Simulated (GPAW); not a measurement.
Consider GaN (wurtzite (GaN)1-x(InN)x, x = 0, P6_3mc).

```xyz
16
Lattice="6.3780 0.0000 0.0000 0.0000 5.5235 0.0000 0.0000 0.0000 5.1850" Properties=species:S:1:pos:R:3 pbc="T T T"
Ga    0.0000    5.5235    0.0024
N     0.0000    1.8410    0.6387
Ga    0.0000    1.8412    2.5948
N     0.0000    0.0002    3.2333
Ga    1.5945    2.7618    0.0023
N     1.5948    4.6027    0.6387
Ga    1.5945    4.6029    2.5947
N     1.5948    2.7619    3.2333
Ga    3.1890    0.0001    0.0023
N     3.1890    1.8410    0.6387
Ga    3.1890    1.8411    2.5947
N     3.1890    0.0002    3.2333
Ga    4.7835    2.7618    0.0023
N     4.7832    4.6027    0.6387
Ga    4.7835    4.6029    2.5947
N     4.7832    2.7619    3.2333
```

Absorber: atom 2, with 3 Ga at 1.95 Å and 1 Ga at 1.96 Å (tetrahedral). Method: GPAW, PBE, excited-electron core hole (neutral cell), 16-atom cell with 5.2 Å between holes, 4×4×4 k points, dipole transitions, Gaussian full width 0.9 eV up to 4 eV, rising linearly to 3.5 eV at 25 eV.

Question: What does the N K edge look like?

Main maxima up to 24 eV above the zero (height): 5.4 eV (3.25), 11.0 eV (0.86) and 22.1 eV (1.03). A K edge sees empty p states on the absorber. The total-energy difference is 406.57 eV. One term is added: -7.82 eV, since the hole is spin-paired here and a spin-polarised one costs that much less in the free atom (computed apart). The photon energy is then 398.75 eV. The functional leaves an error of a few eV in such absolute values.

The N K spectrum (energy from the bottom of the conduction band, which holds the excited electron; intensity scaled to a mean of 1 over the first 20 eV; polarised curves are means over the symmetry-equivalent atoms):

```csv
E (eV),isotropic,ε ⊥ c,ε ∥ c
-2.0,0.00,0.00,0.00
-1.5,0.00,0.00,0.00
-1.0,0.00,0.00,0.00
-0.5,0.00,0.00,0.00
0.0,0.00,0.00,0.00
0.5,0.02,0.03,0.01
1.0,0.07,0.08,0.05
1.5,0.17,0.18,0.14
2.0,0.35,0.37,0.31
2.5,0.88,0.91,0.84
3.0,1.68,1.55,1.94
3.5,2.12,1.96,2.46
4.0,2.41,2.24,2.75
4.5,2.44,2.44,2.44
5.0,2.89,3.16,2.34
5.5,3.24,3.60,2.52
6.0,2.66,2.85,2.27
6.5,1.95,1.95,1.95
7.0,1.46,1.32,1.75
7.5,1.37,1.11,1.91
8.0,1.35,1.08,1.91
8.5,1.09,0.93,1.42
9.0,0.83,0.80,0.89
9.5,0.74,0.82,0.60
10.0,0.78,0.94,0.47
10.5,0.84,1.04,0.42
11.0,0.86,1.07,0.43
11.5,0.82,0.99,0.48
12.0,0.73,0.82,0.55
12.5,0.62,0.62,0.62
13.0,0.51,0.45,0.64
13.5,0.43,0.34,0.60
14.0,0.36,0.27,0.53
14.5,0.33,0.26,0.48
15.0,0.35,0.28,0.47
15.5,0.39,0.34,0.49
16.0,0.44,0.40,0.52
16.5,0.48,0.44,0.55
17.0,0.51,0.47,0.59
17.5,0.54,0.49,0.64
18.0,0.59,0.54,0.70
18.5,0.66,0.61,0.74
19.0,0.72,0.70,0.77
19.5,0.78,0.78,0.78
20.0,0.83,0.86,0.77
20.5,0.89,0.94,0.78
21.0,0.95,1.02,0.81
21.5,1.00,1.07,0.86
22.0,1.03,1.09,0.92
22.5,1.02,1.05,0.96
23.0,0.97,0.98,0.96
23.5,0.90,0.88,0.94
24.0,0.82,0.78,0.90
24.5,0.75,0.70,0.85
```

The holes are only 5.2 Å apart, so the shape is probably not converged with cell size; no larger cell was run here. The mesh is coarse (0.30 Å⁻¹ between points), so small maxima may be mesh ripples.

Wall times of the underlying runs (GPAW, PBE, GaN, 16 atoms, cutoff 500 eV), all on 4 MPI ranks of Intel Xeon Platinum 8259CL at 2.50GHz (Skylake/Cascade Lake), shared host:

| run | k-mesh | spectrum's k-mesh | empty bands | core hole | wall time |
| --- | --- | --- | --- | --- | --- |
| SCF | 4×5×5 | – | – | – | 62 s |
| core-level spectrum | 3×3×3 | 4×4×4 | 95 | XCH | 96 s |

[Banner, clock and machine lines of the logs are left out without a mark of their own.]

[Logs are printed without paths, hosts, clocks, repeated set-up lines and the standing remarks that a program may print on its own settings, such as how far it seeks lower states.]

[Hosts, paths, dates, database ids (printed as entryN), source tags and the programs' standing remarks are cut or masked in the printed files.]

[Lists of maxima count a maximum above −3 eV only where it reaches 4 % of the highest in the window and stands out from its surroundings by 2 % of it (1.5 % where it reaches 55 %); shoulders and weaker maxima are passed over, and of the rest the first, up to two pre-edge ones and the few strongest are named.]
